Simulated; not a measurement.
# How fast states decay through Sr2CuO2F, part 3 of 3

Aim: relax a made-up compound, Sr2CuO2F, and see how good a tunnel barrier it would be. It is built by putting F for Br in the Sr2CuBrO2 structure of space group R-3m, with the volume rescaled by atomic radii. The parent structure comes from the Materials Project.

PBEsol DFT, plane waves, PAW files (the session's first sound run).

So far. Step 4 (Complex bands): At the listed wavevectors the last open channel is at -0.02 eV and the next at +2.08 eV on the grid. At +1.03 eV, the grid energy nearest the filling level (the middle of the gap on the SCF mesh), the slowest state at the listed wavevectors decays with κ = 0.350 Å⁻¹, its amplitude falling by e over 2.9 Å. Through 1 nm of this crystal that state's transmission falls by exp(−2 × 0.350 Å⁻¹ × 10 Å) = 9.1e-4.

The structure was built from a prototype and need not be the compound's stable phase.

## 7. The same cell, other settings: output.transmission.temperature = 400.0

This step: PBEsol DFT, plane waves, PAW files; complex bands by layer matching along the plane's normal; changed: output.transmission.temperature = 400.0.

This run repeats an earlier one, its twin (the complex run, plane (101)), with one setting changed (output.transmission.temperature; files written aside). It is meant to test how the leads' temperature enters. Where the input is shown as a difference, that is against the step before, not the twin.

File input.yaml:

```yaml
crystal:
  lattice:
    - [3.90541624, 0.0, 0.0]
    - [1.95270812, 8.255321119, 0.0]
    - [1.95270812, -0.461892269, 3.350501834]
  atoms:
    - { symbol: Sr, position: [0.46478989, 0.802815165, 0.267605055] }
    - { symbol: Sr, position: [0.53521011, 0.197184835, 0.732394945] }
    - { symbol: Cu, position: [0.0, 0.5, 0.5] }
    - { symbol: F, position: [0.0, 0.0, 0.0] }
    - { symbol: O, position: [0.1459968676, 0.2810046986, 0.4270015662] }
    - { symbol: O, position: [0.8540031324, 0.7189953014, 0.5729984338] }
kpoints:
  mp_grid: { grid: [8, 8, 8] }
scf:
  occupations: { method: fixed }
hamiltonian:
  xc: pbesol
output:
  eigenvalues: true
  transmission:
    leads: [[0, 0]]
    kpoints: [[0.0, 0.0], [-0.5, 0.0]]
    e_range: [-1.0, 3.06]
    de: 0.07
    temperature: 400.0
```

Run with:

```bash
dft run input.yaml --threads 2 --pin off --max-ram 4096MiB --backend cpu --events-out ev --progress --plain --runs-dir out
```

Numbers of over 12 decimals in the logs are rounded to 6 here.

What it wrote:

```text
[...]
Crystal: 6 atoms, lattice volume = 108.022 Å³
Basis set: ecut = 420 eV, 2145 PW (Γ)
Bands: 35, of which v1, the nominal top of the filled ones, is band 29 counted from 1 (28 counted from 0)
Symmetry: 12 space group operations
[...]
k-points: 65 of 512
[...]
SCF iter   1: F=—  HF=-15502.117912 eV  |F-HF|=—  |Δ(HF+E_count)|=         —  Δρ=1.30e-2  dr2=1.44e-1  ethr=1.77e-3  ⟨swp⟩=5.2  Hψ=9522  notcnv=0  defer=184
[...]
SCF iter   8: F=-15502.085049 eV  HF=-15502.085049 eV  |F-HF|=4.47e-8  |Δ(HF+E_count)|=   2.57e-7  Δρ=9.20e-6  dr2=8.92e-8  ethr=1.72e-10  ⟨swp⟩=11.4  Hψ=12982  notcnv=0
SCF 1 converged in 8 iterations: F = -15502.085049 eV  dr2 = 8.92e-8
[...]
transmission: 8 of 16 steps passed
transmission: 16 of 16 steps passed
SCF converged after 8 iterations
Free energy (F): -15502.085049 eV
[...]
Internal energy: -15502.085049 eV  (E = F + TS)
E sigma→0 (E₀):  -15502.085049 eV
Fermi energy:    7.099844 eV
[...]
--- Band table (eV; the first three rows and the last of 65) ---
  k-point 0: bands = [... 25 lower, 5.9021, 5.9021, 6.8079, 6.8079, 9.1640, 11.8416, 12.3579, 12.8768, ... 2 higher]
  k-point 1: bands = [... 25 lower, 5.8929, 5.9281, 6.8246, 6.8461, 9.3657, 11.7905, 12.3129, 12.8832, ... 2 higher]
  k-point 2: bands = [... 25 lower, 5.9364, 5.9912, 6.8568, 6.9448, 9.7402, 11.4935, 12.1747, 12.6166, ... 2 higher]
  k-point 64: bands = [... 25 lower, 5.9998, 6.5703, 6.9991, 7.0617, 10.2114, 10.9508, 12.0161, 12.3760, ... 2 higher]
--- Transmission ---
  basis      : 285 plane waves across, 8 finite elements along
  points     : 2, as listed
[...]
channels       : 0.000000e0 a spin
[...]
slowest decay  : 0.3502 /Å at (0.0000, 0.0000)
```

Elapsed: 1.7 min, on 2 threads of Arm Neoverse V2, shared host; peak memory 0.94 GiB.

K parallel (0, 0); values up to 1.5 1/Å, a degenerate pair printed once or twice; energies at which all values exceed this have no row. The Im kz of the slowest decaying states by energy, zero at the highest filled level on the SCF mesh:

```csv
energy (eV),decay 1 (Å⁻¹),decay 2 (Å⁻¹),decay 3 (Å⁻¹),decay 4 (Å⁻¹)
-1.0000,0.195,0.471,0.547,0.632
-0.7200,0.447,0.550,0.679,0.722
-0.5100,0.0962,0.407,0.522,0.534
-0.2300,0.260,0.467,0.742,0.761
-0.0200,0.223,0.382,0.615,0.668
0.2600,0.297,0.464,0.502,0.538
0.4700,0.322,0.495,0.545,0.579
0.7500,0.341,0.454,0.544,0.677
1.0300,0.350,0.414,0.541,0.722
1.2400,0.351,0.380,0.537,0.712
1.5200,0.323,0.345,0.529,0.695
1.7300,0.263,0.334,0.522,0.681
2.0100,0.113,0.308,0.511,0.661
2.2200,0.277,0.502,0.644,0.668
2.5000,0.197,0.489,0.620,0.648
2.7800,0.0247,0.475,0.597,0.624
2.9900,0.191,0.464,0.580,0.605
```

K parallel (-0.5, 0); values up to 1.5 1/Å, a degenerate pair printed once or twice; energies at which all values exceed this have no row. Table of Im kz of the slowest decaying states by energy, zero at the highest filled level on the SCF mesh:

```csv
energy (eV),decay 1 (Å⁻¹),decay 2 (Å⁻¹),decay 3 (Å⁻¹),decay 4 (Å⁻¹)
-1.00,0.191,0.192,0.479,0.522
-0.79,0.330,0.479,0.527,0.818
-0.58,0.126,0.447,0.499,0.759
-0.37,0.362,0.435,0.453,0.580
-0.16,0.241,0.398,0.615,0.752
-0.02,0.355,0.388,0.776,0.777
0.19,0.373,0.404,0.482,0.492
0.40,0.425,0.457,0.544,0.552
0.61,0.445,0.484,0.586,0.592
0.82,0.452,0.497,0.620,0.621
1.03,0.449,0.500,0.641,0.652
1.24,0.439,0.495,0.653,0.687
1.45,0.423,0.481,0.659,0.710
1.66,0.401,0.458,0.660,0.686
1.87,0.371,0.423,0.656,0.657
2.08,0.331,0.373,0.631,0.648
2.22,0.298,0.328,0.616,0.641
2.43,0.227,0.229,0.593,0.627
2.64,0.0801,0.570,0.610,0.617
2.85,0.549,0.587,0.589,0.669
3.06,0.0750,0.527,0.557,0.564
```

The temperature enters the conductance and not T(E) itself. No conductance was computed here for it to change.

## 8. The same cell, other settings: scf.initial_density.chi_scale = 0.1 and basis.xc_grid = 3

This step: PBEsol DFT, plane waves, PAW files; complex bands by layer matching along the plane's normal; changed: scf.initial_density.chi_scale = 0.1, basis.xc_grid = 3.

This run repeats an earlier one, its twin (the complex run, plane (101)), with two settings changed (scf.initial_density.chi_scale, basis.xc_grid; files written aside). It is meant to test whether the numerical route changes the result or only the time. Where the input is shown as a difference, that is against the step before, not the twin.

Changes to input.yaml since step 7:

```diff
@@ -16,2 +16,3 @@
   occupations: { method: fixed }
+  initial_density: { chi_scale: 0.1 }
 hamiltonian:
@@ -25,2 +26,3 @@
     de: 0.07
-    temperature: 400.0
+basis:
+  xc_grid: 3
```

What it wrote:

```text
[...]
Crystal: 6 atoms, lattice volume = 108.022 Å³
Basis set: ecut = 420 eV, 2145 PW (Γ), exchange–correlation on 81×180×81 points (27 copies of the dense FFT grid, shifted against one another)
Bands: 35, of which v1, the nominal top of the filled ones, is band 29 counted from 1 (28 counted from 0)
Symmetry: 12 space group operations
[...]
k-points: 65 of 512
[...]
SCF iter   1: F=—  HF=-15514.979371 eV  |F-HF|=—  |Δ(HF+E_count)|=         —  Δρ=3.10e-1  dr2=1.62e2  ethr=3.10e-3  ⟨swp⟩=5.2  Hψ=9399  notcnv=0  defer=236
[...]
SCF iter  14: F=-15502.085016 eV  HF=-15502.085016 eV  |F-HF|=7.95e-8  |Δ(HF+E_count)|=   5.95e-8  Δρ=1.03e-5  dr2=8.80e-8  ethr=1.72e-10  ⟨swp⟩=11.1  Hψ=10949  notcnv=0
SCF 1 converged in 14 iterations: F = -15502.085016 eV  dr2 = 8.80e-8
[...]
transmission: 8 of 16 steps passed
transmission: 16 of 16 steps passed
SCF converged after 14 iterations
Free energy (F): -15502.085016 eV
[...]
Internal energy: -15502.085016 eV  (E = F + TS)
E sigma→0 (E₀):  -15502.085016 eV
Fermi energy:    7.099922 eV
[...]
--- Band table (eV; the first three rows and the last of 65) ---
  k-point 0: bands = [... 25 lower, 5.9022, 5.9022, 6.8080, 6.8080, 9.1639, 11.8415, 12.3577, 12.8768, ... 2 higher]
  k-point 1: bands = [... 25 lower, 5.8930, 5.9282, 6.8247, 6.8462, 9.3657, 11.7904, 12.3128, 12.8831, ... 2 higher]
  k-point 2: bands = [... 25 lower, 5.9364, 5.9913, 6.8569, 6.9449, 9.7402, 11.4934, 12.1747, 12.6166, ... 2 higher]
  k-point 64: bands = [... 25 lower, 5.9999, 6.5703, 6.9992, 7.0618, 10.2113, 10.9508, 12.0160, 12.3760, ... 2 higher]
--- Transmission ---
  basis      : 285 plane waves across, 8 finite elements along
  points     : 2, as listed
[...]
channels       : 0.000000e0 a spin
[...]
slowest decay  : 0.3502 /Å at (0.0000, 0.0000)
```

It took 1.8 min on 2 threads; peak memory 0.96 GiB; 2.9 min of CPU time.

K parallel (0, 0); values up to 1.5 1/Å, a degenerate pair printed once or twice; energies at which all values exceed this have no row. The Im kz of the slowest decaying states by energy, zero at the highest filled level on the SCF mesh:

```csv
energy (eV),decay 1 (Å⁻¹),decay 2 (Å⁻¹),decay 3 (Å⁻¹),decay 4 (Å⁻¹)
-1.00,0.195,0.471,0.547,0.632
-0.86,0.461,0.520,0.549,0.691
-0.65,0.438,0.548,0.661,0.706
-0.51,0.0962,0.407,0.522,0.534
-0.37,0.192,0.321,0.327,0.492
-0.16,0.300,0.535,0.714,0.752
-0.02,0.223,0.382,0.615,0.668
0.12,0.270,0.337,0.444,0.602
0.33,0.306,0.509,0.521,0.543
0.47,0.322,0.495,0.545,0.579
0.61,0.333,0.474,0.545,0.633
0.82,0.344,0.445,0.544,0.696
0.96,0.349,0.425,0.542,0.725
1.10,0.351,0.404,0.540,0.719
1.24,0.351,0.380,0.537,0.712
1.45,0.339,0.347,0.531,0.700
1.59,0.305,0.342,0.527,0.691
1.73,0.263,0.334,0.522,0.681
1.94,0.168,0.316,0.514,0.666
2.08,0.299,0.508,0.655,0.678
2.22,0.277,0.502,0.644,0.668
2.43,0.224,0.492,0.626,0.653
2.57,0.158,0.485,0.614,0.642
2.71,0.478,0.602,0.630,0.869
2.92,0.165,0.467,0.585,0.611
3.06,0.210,0.460,0.575,0.598
```

K parallel (-0.5, 0); values up to 1.5 1/Å, a degenerate pair printed once or twice; energies at which all values exceed this have no row. Table of Im kz of the slowest decaying states by energy, zero at the highest filled level on the SCF mesh:

```csv
energy (eV),decay 1 (Å⁻¹),decay 2 (Å⁻¹),decay 3 (Å⁻¹),decay 4 (Å⁻¹)
-1.00,0.191,0.192,0.479,0.522
-0.79,0.330,0.479,0.527,0.818
-0.58,0.126,0.447,0.499,0.759
-0.37,0.362,0.435,0.453,0.580
-0.16,0.241,0.398,0.615,0.752
-0.02,0.355,0.388,0.776,0.777
0.19,0.373,0.404,0.482,0.492
0.40,0.425,0.457,0.544,0.552
0.61,0.445,0.484,0.586,0.592
0.82,0.452,0.497,0.620,0.621
1.03,0.449,0.500,0.641,0.652
1.24,0.439,0.495,0.653,0.687
1.45,0.423,0.481,0.659,0.710
1.66,0.401,0.458,0.660,0.686
1.87,0.371,0.423,0.656,0.657
2.08,0.331,0.373,0.631,0.648
2.22,0.298,0.328,0.616,0.641
2.43,0.227,0.229,0.593,0.627
2.64,0.0799,0.570,0.610,0.617
2.85,0.549,0.587,0.589,0.669
3.06,0.0751,0.527,0.557,0.564
```

The least decay constant is 0.350 Å⁻¹ against 0.350 Å⁻¹ in the twin: no change within 1 %.

## 9. Summary of results

| Item | Value |
| --- | --- |
| band gap | 2.06 eV |
| least decay constant at mid-gap, normal to (101) | 0.350 Å⁻¹ |
| least decay constant on a mesh, normal to (101) | 0.350 Å⁻¹ |

**Reading.** With PBEsol, the slowest decay at the wavevectors tried is κ = 0.350 Å⁻¹, normal to (101). Through such a film the transmission near mid-gap falls as exp(−2κd), a factor of ten every 3.3 Å. A free electron under a barrier of half the gap would need a mass of 0.45 mₑ to decay at this rate. The compound is made up by substitution; its stability against other phases and against distortions of the cell's symmetry was not tested. A semilocal functional narrows gaps, so real decay constants are likely larger.

[Logs are printed without paths, hosts, clocks, repeated set-up lines and the standing remarks that a program may print on its own settings, such as how far it seeks lower states.]

[Hosts, paths, dates, database ids (printed as entryN), source tags and the programs' standing remarks are cut or masked in the printed files.]

[New means built here by substitution; the compound itself may be known and measured.]
